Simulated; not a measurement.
# P on Mo(100): change of the work function, part 2 of 4

Wanted: Δφ(θ) for P/Mo(100), starting from the hollow site.

Plane-wave DFT, PBE, built-in PAW.

So far, work function, upper face (eV): step 2 (the clean slab) 3.83.

## (3) The covered slab, k-mesh 4×4×1, coverage 0.111 ML

System of this step: Mo36P (P/Mo(100)). The cell holds 37 atoms: 36 Mo and 1 P. Cell: a = 9.450 Å, b = 9.450 Å, c = 24.104 Å, α = 90.0°, β = 90.0°, γ = 90.0°. Vacuum lies along c.

The clean slab as it ended is repeated in the plane and the adsorbate is set on one face; the cell's size fixes the coverage, and the k-mesh shrinks with it to keep the sampling density about even. Adsorbate and upper layers relax, since the dipole depends on the height.

Input file input.yaml:

```yaml
crystal:
  lattice:
    - [9.45, 0.0, 0.0]
    - [0.0, 9.45, 0.0]
    - [0.0, 0.0, 24.1040628006]
  atoms:
    - { symbol: Mo, position: [0.1666666667, 0.1666666667, 0.3733810385] }
    - { symbol: Mo, position: [0.0, 0.0, 0.4387227202] }
    - { symbol: Mo, position: [0.1666666667, 0.1666666667, 0.5068428479] }
    - { symbol: Mo, position: [0.0, 0.0, 0.5641719568] }
    - { symbol: Mo, position: [0.1666666667, 0.5, 0.3733810385] }
    - { symbol: Mo, position: [0.0, 0.3333333333, 0.4387227202] }
    - { symbol: Mo, position: [0.1666666667, 0.5, 0.5068428479] }
    - { symbol: Mo, position: [0.0, 0.3333333333, 0.5641719568] }
    - { symbol: Mo, position: [0.1666666667, 0.8333333333, 0.3733810385] }
    - { symbol: Mo, position: [0.0, 0.6666666667, 0.4387227202] }
    - { symbol: Mo, position: [0.1666666667, 0.8333333333, 0.5068428479] }
    - { symbol: Mo, position: [0.0, 0.6666666667, 0.5641719568] }
    - { symbol: Mo, position: [0.5, 0.1666666667, 0.3733810385] }
    - { symbol: Mo, position: [0.3333333333, 0.0, 0.4387227202] }
    - { symbol: Mo, position: [0.5, 0.1666666667, 0.5068428479] }
    - { symbol: Mo, position: [0.3333333333, 0.0, 0.5641719568] }
    - { symbol: Mo, position: [0.5, 0.5, 0.3733810385] }
    - { symbol: Mo, position: [0.3333333333, 0.3333333333, 0.4387227202] }
    - { symbol: Mo, position: [0.5, 0.5, 0.5068428479] }
    - { symbol: Mo, position: [0.3333333333, 0.3333333333, 0.5641719568] }
    - { symbol: Mo, position: [0.5, 0.8333333333, 0.3733810385] }
    - { symbol: Mo, position: [0.3333333333, 0.6666666667, 0.4387227202] }
    - { symbol: Mo, position: [0.5, 0.8333333333, 0.5068428479] }
    - { symbol: Mo, position: [0.3333333333, 0.6666666667, 0.5641719568] }
    - { symbol: Mo, position: [0.8333333333, 0.1666666667, 0.3733810385] }
    - { symbol: Mo, position: [0.6666666667, 0.0, 0.4387227202] }
    - { symbol: Mo, position: [0.8333333333, 0.1666666667, 0.5068428479] }
    - { symbol: Mo, position: [0.6666666667, 0.0, 0.5641719568] }
    - { symbol: Mo, position: [0.8333333333, 0.5, 0.3733810385] }
    - { symbol: Mo, position: [0.6666666667, 0.3333333333, 0.4387227202] }
    - { symbol: Mo, position: [0.8333333333, 0.5, 0.5068428479] }
    - { symbol: Mo, position: [0.6666666667, 0.3333333333, 0.5641719568] }
    - { symbol: Mo, position: [0.8333333333, 0.8333333333, 0.3733810385] }
    - { symbol: Mo, position: [0.6666666667, 0.6666666667, 0.4387227202] }
    - { symbol: Mo, position: [0.8333333333, 0.8333333333, 0.5068428479] }
    - { symbol: Mo, position: [0.6666666667, 0.6666666667, 0.5641719568] }
    - { symbol: P, position: [0.1666666667, 0.1666666667, 0.6266189615] }
kpoints:
  mp_grid: { grid: [4, 4, 1] }
hamiltonian:
  xc: pbe
scf:
  occupations: { method: fermi_dirac, width: 0.1 }
  convergence: { dr2_threshold: 1.0e-08 }
efield:
  axis: 3
  dipole_correction: true
  ramp_position: 0.97
  ramp_width: 0.06
relax:
  f_tol: 0.02
  max_steps: 60
  constraints:
    - { sites: [0, 1, 4, 5, 8, 9, 12, 13, 16, 17, 20, 21, 24, 25, 28, 29, 32, 33] }
output:
  write_potential: true
  write_density: true
  volumetric_format: npy
```

Run with:

```bash
dft run input.yaml --threads 4 --pin off --max-ram 16384MiB --backend cpu --events-out ev --progress --plain --runs-dir out
```

Numbers of over 12 decimals in the logs are rounded to 6 here.

Log:

```text
[...]
Crystal: 37 atoms, lattice volume = 2152.553 Å³
Basis set: ecut = 420 eV, 42033 PW (Γ), exchange–correlation on 128×128×324 points (8 copies of the dense FFT grid, shifted against one another)
Bands: 306, of which v1, the nominal top of the filled ones, is band 255 counted from 1 (254 counted from 0)
Symmetry: 8 space group operations
[...]
k-points: 6 of 16
[...]
SCF iter   1: F=—  HF=-179138.694903 eV  |F-HF|=—  |Δ(HF+E_count)|=         —  Δρ=6.92e-3  dr2=2.03e0  ethr=1.77e-3  p=-0.089 e·Å  D=-7.52e-3 V/Å  ΔV_dip=0.18 eV  dr2_dipole=1.66e-2  V_vac-E_F(+/−)=4.35/4.17 eV  ⟨swp⟩=10.2  Hψ=9102  notcnv=0
[...]
SCF iter  11: F=-179138.461671 eV  HF=-179138.461671 eV  |F-HF|=9.02e-9  |Δ(HF+E_count)|=   3.44e-8  Δρ=2.97e-7  dr2=2.83e-9  ethr=1.96e-12  p=-0.135 e·Å  D=-1.14e-2 V/Å  ΔV_dip=0.27 eV  dr2_dipole=7.85e-12  V_vac-E_F(+/−)=4.14/3.86 eV  ⟨swp⟩=10.3  Hψ=12175  notcnv=0
SCF 1 converged in 11 iterations: F = -179138.461671 eV  dr2 = 2.83e-9
[...]
relax step   1: F+E_penalty+E_count = -179138.46167057 eV  Δ(F+E_penalty+E_count) = +0.000e0 eV  max|allowed force component| = 2.533e0 eV/Å  Δτ_max = 0.0000 Å  (11 SCF iters, accepted)
[...]
SCF iter  10: F=-179139.036783 eV  HF=-179139.036783 eV  |F-HF|=9.60e-9  |Δ(HF+E_count)|=   4.13e-8  Δρ=3.07e-7  dr2=4.36e-9  ethr=1.96e-12  p=-0.089 e·Å  D=-7.45e-3 V/Å  ΔV_dip=0.18 eV  dr2_dipole=6.55e-11  V_vac-E_F(+/−)=4.04/3.86 eV  ⟨swp⟩=10.5  Hψ=12491  notcnv=0
SCF 2 converged in 10 iterations: F = -179139.036783 eV  dr2 = 4.36e-9
relax step   2: F+E_penalty+E_count = -179139.03678296 eV  Δ(F+E_penalty+E_count) = -5.751e-1 eV  max|allowed force component| = 9.305e-1 eV/Å  Δτ_max = 0.1990 Å  (10 SCF iters, accepted)
SCF iter   1: F=—  HF=-179139.113256 eV  |F-HF|=—  |Δ(HF+E_count)|=         —  Δρ=2.72e-3  dr2=4.34e-1  ethr=4.72e-4  p=-0.089 e·Å  D=-7.45e-3 V/Å  ΔV_dip=0.18 eV  dr2_dipole=6.81e-2  V_vac-E_F(+/−)=4.04/3.86 eV  ⟨swp⟩=4.8  Hψ=4290  notcnv=0
[...]
SCF iter  10: F=-179139.082163 eV  HF=-179139.082163 eV  |F-HF|=9.95e-9  |Δ(HF+E_count)|=   3.33e-8  Δρ=2.31e-7  dr2=2.25e-9  ethr=1.96e-12  p=-0.067 e·Å  D=-5.61e-3 V/Å  ΔV_dip=0.14 eV  dr2_dipole=1.57e-10  V_vac-E_F(+/−)=4.00/3.87 eV  ⟨swp⟩=10.2  Hψ=12205  notcnv=0
SCF 3 converged in 10 iterations: F = -179139.082163 eV  dr2 = 2.25e-9
relax step   3: F+E_penalty+E_count = -179139.08216325 eV  Δ(F+E_penalty+E_count) = -4.538e-2 eV  max|allowed force component| = 2.873e-1 eV/Å  Δτ_max = 0.1691 Å  (10 SCF iters, accepted)
[...]
relax step   4: F+E_penalty+E_count = -179139.10330229 eV  Δ(F+E_penalty+E_count) = -2.114e-2 eV  max|allowed force component| = 7.563e-2 eV/Å  Δτ_max = 0.0381 Å  (9 SCF iters, accepted)
[...]
relax step   5: F+E_penalty+E_count = -179139.10445750 eV  Δ(F+E_penalty+E_count) = -1.155e-3 eV  max|allowed force component| = 3.784e-2 eV/Å  Δτ_max = 0.0045 Å  (7 SCF iters, accepted)
SCF iter   1: F=—  HF=-179139.102110 eV  |F-HF|=—  |Δ(HF+E_count)|=         —  Δρ=2.60e-4  dr2=3.72e-3  ethr=1.13e-5  p=-0.069 e·Å  D=-5.83e-3 V/Å  ΔV_dip=0.14 eV  dr2_dipole=3.81e-4  V_vac-E_F(+/−)=4.00/3.86 eV  ⟨swp⟩=2.0  Hψ=2833  notcnv=0
[...]
SCF iter   7: F=-179139.105108 eV  HF=-179139.105108 eV  |F-HF|=1.38e-8  |Δ(HF+E_count)|=   4.96e-8  Δρ=3.58e-7  dr2=3.84e-9  ethr=1.96e-12  p=-0.068 e·Å  D=-5.74e-3 V/Å  ΔV_dip=0.14 eV  dr2_dipole=2.73e-10  V_vac-E_F(+/−)=4.00/3.86 eV  ⟨swp⟩=10.5  Hψ=12763  notcnv=0
SCF 6 converged in 7 iterations: F = -179139.105108 eV  dr2 = 3.84e-9
relax step   6: F+E_penalty+E_count = -179139.10510775 eV  Δ(F+E_penalty+E_count) = -6.503e-4 eV  max|allowed force component| = 1.554e-2 eV/Å  Δτ_max = 0.0077 Å  (7 SCF iters, accepted)
NSCF: frozen V_eff on 6 k-points
[...]
SCF converged after 7 iterations
Free energy (F): -179139.105108 eV
[...]
Internal energy: -179137.710718 eV  (E = F + TS)
E sigma→0 (E₀):  -179138.407913 eV
Entropy (-TS):   -1.394390 eV (-37.686 meV/atom)
Fermi energy:    2.727470 eV
Dipole field:    D = -0.005746 V/Å  (p = -0.068352 e·Å, saw-weighted, corrected)
Work function:   Φ+ = 4.0033 eV   Φ− = 3.8648 eV
[...]
--- Forces (eV/Å), atoms counted from 1 ---
  atom   1  Mo    -0.00000000     0.00000000     1.74351117
  atom   2  Mo    -0.09577022    -0.09577022    -1.55041435
  atom   3  Mo    -0.00000000     0.00000000     0.00723595
  atom   4  Mo     0.00207811     0.00207811    -0.00415757
  atom   5  Mo     0.00000000     0.01705536     1.69487176
  atom   6  Mo    -0.09577022     0.09577022    -1.55041435
  atom   7  Mo     0.00000000    -0.00532330     0.00741347
  atom   8  Mo     0.00207811    -0.00207811    -0.00415757
  atom   9  Mo     0.00000000    -0.01705536     1.69487176
  atom  10  Mo     0.02899381     0.00000000    -1.75943977
  atom  11  Mo     0.00000000     0.00532330     0.00741347
  atom  12  Mo    -0.01554365     0.00000000    -0.00098968
  atom  13  Mo     0.01705536     0.00000000     1.69487176
  atom  14  Mo     0.09577022    -0.09577022    -1.55041435
  atom  15  Mo    -0.00532330     0.00000000     0.00741347
  atom  16  Mo    -0.00207811     0.00207811    -0.00415757
  atom  17  Mo    -0.00770093    -0.00770093     1.63571605
  atom  18  Mo     0.09577022     0.09577022    -1.55041435
  atom  19  Mo     0.00209255     0.00209255    -0.00077860
  atom  20  Mo    -0.00207811    -0.00207811    -0.00415757
  atom  21  Mo    -0.00770093     0.00770093     1.63571605
  atom  22  Mo    -0.02899381     0.00000000    -1.75943977
  atom  23  Mo     0.00209255    -0.00209255    -0.00077860
  atom  24  Mo     0.01554365     0.00000000    -0.00098968
  atom  25  Mo    -0.01705536     0.00000000     1.69487176
  atom  26  Mo     0.00000000     0.02899381    -1.75943977
  atom  27  Mo     0.00532330     0.00000000     0.00741347
  atom  28  Mo     0.00000000    -0.01554365    -0.00098968
  atom  29  Mo     0.00770093    -0.00770093     1.63571605
  atom  30  Mo     0.00000000    -0.02899381    -1.75943977
  atom  31  Mo    -0.00209255     0.00209255    -0.00077860
  atom  32  Mo     0.00000000     0.01554365    -0.00098968
  atom  33  Mo     0.00770093     0.00770093     1.63571605
  atom  34  Mo    -0.00000000     0.00000000    -1.84889620
  atom  35  Mo    -0.00209255    -0.00209255    -0.00077860
  atom  36  Mo    -0.00000000     0.00000000     0.00280221
  atom  37  P      0.00000000     0.00000000     0.00650976
  max |Σ_I F_I| component: 4.81e-5 eV/Å
--- Band table (eV; the first three rows and the last of 6) ---
  k-point 0: bands = [... 251 lower, 2.5472, 2.6153, 2.6692, 2.6722, 2.6722, 2.8239, 2.9274, 3.0718, ... 47 higher]
  k-point 1: bands = [... 251 lower, 2.5233, 2.6903, 2.7454, 2.7642, 2.7798, 2.8006, 2.8706, 2.9519, ... 47 higher]
  k-point 2: bands = [... 251 lower, 2.5775, 2.5894, 2.6266, 2.6778, 2.6815, 2.7207, 2.9436, 2.9547, ... 47 higher]
  k-point 5: bands = [... 251 lower, 2.5020, 2.6596, 2.6596, 2.6970, 2.6970, 2.7240, 2.8571, 2.8820, ... 47 higher]
--- Relaxed structure (6 steps of the walk, 6 accepted, 0 SCFs on fresh bases) ---
  F+E_penalty+E_count = -179139.10510775 eV   max|allowed force component| = 1.554e-2 eV/Å
  atoms:
    - { symbol: Mo, position: [0.166667, 0.166667, 0.3733810385] }
    - { symbol: Mo, position: [1.6666659794015235e-11, 1.6666659794015235e-11, 0.4387227202] }
    - { symbol: Mo, position: [0.166667, 0.166667, 0.504507] }
    - { symbol: Mo, position: [0.0019933, 0.0019933, 0.566194] }
    - { symbol: Mo, position: [0.166667, 0.500000, 0.3733810385] }
    - { symbol: Mo, position: [1.6666659794015235e-11, 0.333333, 0.4387227202] }
    - { symbol: Mo, position: [0.166667, 0.500742, 0.506691] }
    - { symbol: Mo, position: [0.0019933, 0.331340, 0.566194] }
    - { symbol: Mo, position: [0.166667, 0.833333, 0.3733810385] }
    - { symbol: Mo, position: [1.6666659794015235e-11, 0.666667, 0.4387227202] }
    - { symbol: Mo, position: [0.166667, 0.832591, 0.506691] }
    - { symbol: Mo, position: [-0.00287473, 0.666667, 0.563823] }
    - { symbol: Mo, position: [0.500000, 0.166667, 0.3733810385] }
    - { symbol: Mo, position: [0.333333, 1.6666659794015235e-11, 0.4387227202] }
    - { symbol: Mo, position: [0.500742, 0.166667, 0.506691] }
    - { symbol: Mo, position: [0.331340, 0.0019933, 0.566194] }
    - { symbol: Mo, position: [0.500000, 0.500000, 0.3733810385] }
    - { symbol: Mo, position: [0.333333, 0.333333, 0.4387227202] }
    - { symbol: Mo, position: [0.500815, 0.500815, 0.506306] }
    - { symbol: Mo, position: [0.331340, 0.331340, 0.566194] }
    - { symbol: Mo, position: [0.500000, 0.833333, 0.3733810385] }
    - { symbol: Mo, position: [0.333333, 0.666667, 0.4387227202] }
    - { symbol: Mo, position: [0.500815, 0.832519, 0.506306] }
    - { symbol: Mo, position: [0.336208, 0.666667, 0.563823] }
    - { symbol: Mo, position: [0.833333, 0.166667, 0.3733810385] }
    - { symbol: Mo, position: [0.666667, 1.6666659794015235e-11, 0.4387227202] }
    - { symbol: Mo, position: [0.832591, 0.166667, 0.506691] }
    - { symbol: Mo, position: [0.666667, -0.00287473, 0.563823] }
    - { symbol: Mo, position: [0.833333, 0.500000, 0.3733810385] }
    - { symbol: Mo, position: [0.666667, 0.333333, 0.4387227202] }
    - { symbol: Mo, position: [0.832519, 0.500815, 0.506306] }
    - { symbol: Mo, position: [0.666667, 0.336208, 0.563823] }
    - { symbol: Mo, position: [0.833333, 0.833333, 0.3733810385] }
    - { symbol: Mo, position: [0.666667, 0.666667, 0.4387227202] }
    - { symbol: Mo, position: [0.832519, 0.832519, 0.506306] }
    - { symbol: Mo, position: [0.666667, 0.666667, 0.563407] }
    - { symbol: P, position: [0.166667, 0.166667, 0.612533] }
```

Wall time 24 min (4 threads of Arm Neoverse N1, shared host); peak memory 11 GiB.

Relaxation path:

```
step  energy less that of the first step (eV)  largest force component (eV/Å)
   1                                   0.0000                          2.5332
   2                                  -0.5751                          0.9305
   3                                  -0.6205                          0.2873
   4                                  -0.6416                          0.0756
   5                                  -0.6428                          0.0378
   6                                  -0.6434                          0.0155
```

The run keeps the 8 symmetry operations that it works with, so distortions that break them were not tested.

The atoms that moved most (Å):

```
atom      dx      dy      dz  length
 P37   0.000   0.000  -0.340   0.340
 Mo3   0.000   0.000  -0.056   0.056
Mo20  -0.019  -0.019   0.049   0.056
 Mo8   0.019  -0.019   0.049   0.056
Mo16  -0.019   0.019   0.049   0.056
 Mo4   0.019   0.019   0.049   0.056
Mo28   0.000  -0.027  -0.008   0.028
Mo12  -0.027   0.000  -0.008   0.028
```

Final coordinates:

```cif
data_structure
_symmetry_space_group_name_H-M 'P 1'
_symmetry_Int_Tables_number 1
_cell_length_a 9.4500
_cell_length_b 9.4500
_cell_length_c 24.1041
_cell_angle_alpha 90.000
_cell_angle_beta 90.000
_cell_angle_gamma 90.000
_cell_volume 2152.55
loop_
_atom_site_label
_atom_site_type_symbol
_atom_site_fract_x
_atom_site_fract_y
_atom_site_fract_z
_atom_site_occupancy
Mo1 Mo 0.16667 0.16667 0.37338 1
Mo2 Mo 0.00000 0.00000 0.43872 1
Mo3 Mo 0.16667 0.16667 0.50451 1
Mo4 Mo 0.00199 0.00199 0.56619 1
Mo5 Mo 0.16667 0.50000 0.37338 1
Mo6 Mo 0.00000 0.33333 0.43872 1
Mo7 Mo 0.16667 0.50074 0.50669 1
Mo8 Mo 0.00199 0.33134 0.56619 1
Mo9 Mo 0.16667 0.83333 0.37338 1
Mo10 Mo 0.00000 0.66667 0.43872 1
Mo11 Mo 0.16667 0.83259 0.50669 1
Mo12 Mo 0.99713 0.66667 0.56382 1
Mo13 Mo 0.50000 0.16667 0.37338 1
Mo14 Mo 0.33333 0.00000 0.43872 1
Mo15 Mo 0.50074 0.16667 0.50669 1
Mo16 Mo 0.33134 0.00199 0.56619 1
Mo17 Mo 0.50000 0.50000 0.37338 1
Mo18 Mo 0.33333 0.33333 0.43872 1
Mo19 Mo 0.50081 0.50081 0.50631 1
Mo20 Mo 0.33134 0.33134 0.56619 1
Mo21 Mo 0.50000 0.83333 0.37338 1
Mo22 Mo 0.33333 0.66667 0.43872 1
Mo23 Mo 0.50081 0.83252 0.50631 1
Mo24 Mo 0.33621 0.66667 0.56382 1
Mo25 Mo 0.83333 0.16667 0.37338 1
Mo26 Mo 0.66667 0.00000 0.43872 1
Mo27 Mo 0.83259 0.16667 0.50669 1
Mo28 Mo 0.66667 0.99713 0.56382 1
Mo29 Mo 0.83333 0.50000 0.37338 1
Mo30 Mo 0.66667 0.33333 0.43872 1
Mo31 Mo 0.83252 0.50081 0.50631 1
Mo32 Mo 0.66667 0.33621 0.56382 1
Mo33 Mo 0.83333 0.83333 0.37338 1
Mo34 Mo 0.66667 0.66667 0.43872 1
Mo35 Mo 0.83252 0.83252 0.50631 1
Mo36 Mo 0.66667 0.66667 0.56341 1
P37 P 0.16667 0.16667 0.61253 1
```

This step gave:

- energy at zero smearing: -179138.4079 eV
- work function, upper face: 4.003 eV
- work function, lower face: 3.865 eV
- dipole along the normal: -0.06835 e·Å
- step between the vacuum levels: 0.1385 eV

Running mean over 1.575 Å of the planar mean; the ramp of the sawtooth is left out. Electron's electrostatic potential energy less the Fermi level against z:

```
z (Å)  electron's electrostatic potential energy less the Fermi level (eV)
  3.0                                                                 3.86
  3.5                                                                 3.86
  4.0                                                                 3.86
  4.5                                                                 3.86
  5.0                                                                 3.86
  5.5                                                                 3.84
  6.0                                                                 3.78
  6.5                                                                 3.62
  7.0                                                                 3.15
  7.5                                                                 1.62
  8.0                                                                -2.54
  8.5                                                                -8.12
  9.0                                                                -11.4
  9.5                                                                -12.1
 10.0                                                                -12.3
 10.5                                                                -12.4
 11.0                                                                -12.2
 11.5                                                                -12.2
 12.0                                                                -12.7
 12.5                                                                -13.8
 13.0                                                                -14.2
 13.5                                                                -13.0
 14.0                                                                -9.94
 14.5                                                                -4.74
 15.0                                                               0.0761
 15.5                                                                 2.43
 16.0                                                                 3.46
 16.5                                                                 3.85
 17.0                                                                 3.96
 17.5                                                                 3.99
 18.0                                                                 4.00
 18.5                                                                 4.00
 19.0                                                                 4.00
 19.5                                                                 4.00
 20.0                                                                 4.00
 20.5                                                                 4.00
 21.0                                                                 4.00
```

The relaxation took 6 steps and lowered the energy by 0.64 eV; the largest force on the free atoms ends at 0.016 eV/Å.

The covered face has 4.00 eV, +0.17 eV against the clean one; the bare back face has moved by +0.00 eV, a measure of how thin the slab is.

(Part 2 of 4 ends here.)

[Logs are printed without paths, hosts, clocks, repeated set-up lines and the standing remarks that a program may print on its own settings, such as how far it seeks lower states.]

[Hosts, paths, dates, database ids (printed as entryN), source tags and the programs' standing remarks are cut or masked in the printed files.]

[Maps of the electrostatic potential energy from the program leave out the sawtooth potential of an applied field or a dipole correction, so their vacuum need not be flat; planar profiles and work functions include it.]
